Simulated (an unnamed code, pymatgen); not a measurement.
# An unknown phase: cell and symmetry from its lines

Radiation: neutrons of λ = 1 Å. One phase. It contains Tl and Al. Its calculated density is 6.10 g/cm³.

The pattern is calculated, not measured: kinematic powder neutron diffraction, constant wavelength, bound coherent scattering lengths of natural elements, Lorentz factor 1/(sin² θ cos θ), nuclear scattering alone (pymatgen; isotropic B of 0.29 Å² (Tl) and 0.64 Å² (Al)). Listed are lines of intensity 0.1 or more between 0° and 35°.

2θ in degrees (relative intensity): 6.609 (0.3), 13.241 (4.7), 14.230 (10), 14.689 (1.5), 15.704 (17), 17.441 (24), 19.484 (0.2), 19.917 (17), 20.506 (8.1), 21.961 (20), 22.580 (100), 24.563 (27), 26.265 (1.1), 27.431 (2.2), 28.685 (20), 28.847 (20), 30.347 (8.4), 31.713 (1.7), 31.862 (1.6), 32.304 (3.9), 32.372 (0.7), 33.009 (7.6), 33.447 (18), 33.503 (0.8), 33.768 (13)

Find the lattice, the cell and the symmetry.

A cell with orthorhombic axes accounts for every line: 1/d² = h²/a² + k²/b² + l²/c². Least squares over the listed lines gives 1/a² = 0.062045, 1/b² = 0.003323 and 1/c² = 0.061364 Å⁻².

| 2θ (°) | 1/d² obs | hkl | 1/d² calc |
| --- | --- | --- | --- |
| 6.609 | 0.01329 | 020 | 0.01329 |
| 13.241 | 0.05317 | 040 | 0.05317 |
| 14.230 | 0.06137 | 001 | 0.06136 |
| 14.689 | 0.06537 | 110 | 0.06537 |
| 15.704 | 0.07465 | 021 | 0.07466 |
| 17.441 | 0.09195 | 130 | 0.09195 |
| 19.484 | 0.11453 | 041 | 0.11453 |
| 19.917 | 0.11963 | 060 | 0.11963 |
| 20.506 | 0.12673 | 111 | 0.12673 |
| 21.961 | 0.14512 | 150 | 0.14512 |
| 22.580 | 0.15331 | 131 | 0.15332 |
| 24.563 | 0.18099 | 061 | 0.18099 |
| 26.265 | 0.20649 | 151 | 0.20648 |
| 27.431 | 0.22487 | 170 | 0.22487 |
| 28.685 | 0.24546 | 002 | 0.24545 |
| 28.847 | 0.24818 | 200 | 0.24818 |
| 30.347 | 0.27404 | 081 | 0.27403 |
| 31.713 | 0.29862 | 042 | 0.29862 |
| 31.862 | 0.30136 | 240 | 0.30135 |
| 32.304 | 0.30955 | 201 | 0.30954 |
| 32.372 | 0.31082 | 112 | 0.31082 |
| 33.009 | 0.32283 | 221 | 0.32284 |
| 33.447 | 0.33121 | 190 | 0.33120 |
| 33.503 | 0.33229 | 0 10 0 | 0.33229 |
| 33.768 | 0.33741 | 132 | 0.33741 |

Cell: a = 4.0146 Å, b = 17.3476 Å, c = 4.0369 Å; volume 281.1 Å³. The axes may be named in another order, which changes the symbols below.

All indices obey h+k=2n, so the lattice is C-centred (C). The space group sets no further condition on zones or rows. Absences alone leave C222, Cmm2, C2mm, Cm2m and Cmmm; intensities must choose among them.

The cell's mass is ρV/1.6605 = 1033 u, which 4 × Al2Tl (258.35 u each) matches.

Structure used (Al2Tl, Cmmm (no. 65)):

| site | atom | x | y | z |
| --- | --- | --- | --- | --- |
| 4i | Tl | 0 | 0.6696 | 0 |
| 2a | Al | 0 | 0 | 0 |
| 2c | Al | 1/2 | 0 | 1/2 |
| 4j | Al | 0 | 0.8935 | 1/2 |

A made-up structure: cell and coordinates come from a r2SCAN relaxation of a made-up starting structure.

Run times and hardware (Al2Tl), all on 4 threads of Intel Xeon Platinum 8581C at 2.30GHz (Emerald Rapids), shared host:

| program | run | level | atoms | k-mesh | cutoff | wall time |
| --- | --- | --- | --- | --- | --- | --- |
| pymatgen | neutron powder pattern | – | – | – | – | 1.1 s |
| unnamed code | cell relaxation | r2SCAN | 6 | 7×7×6 | 500 eV | 65 s |

[A formula made up here can match a known compound.]
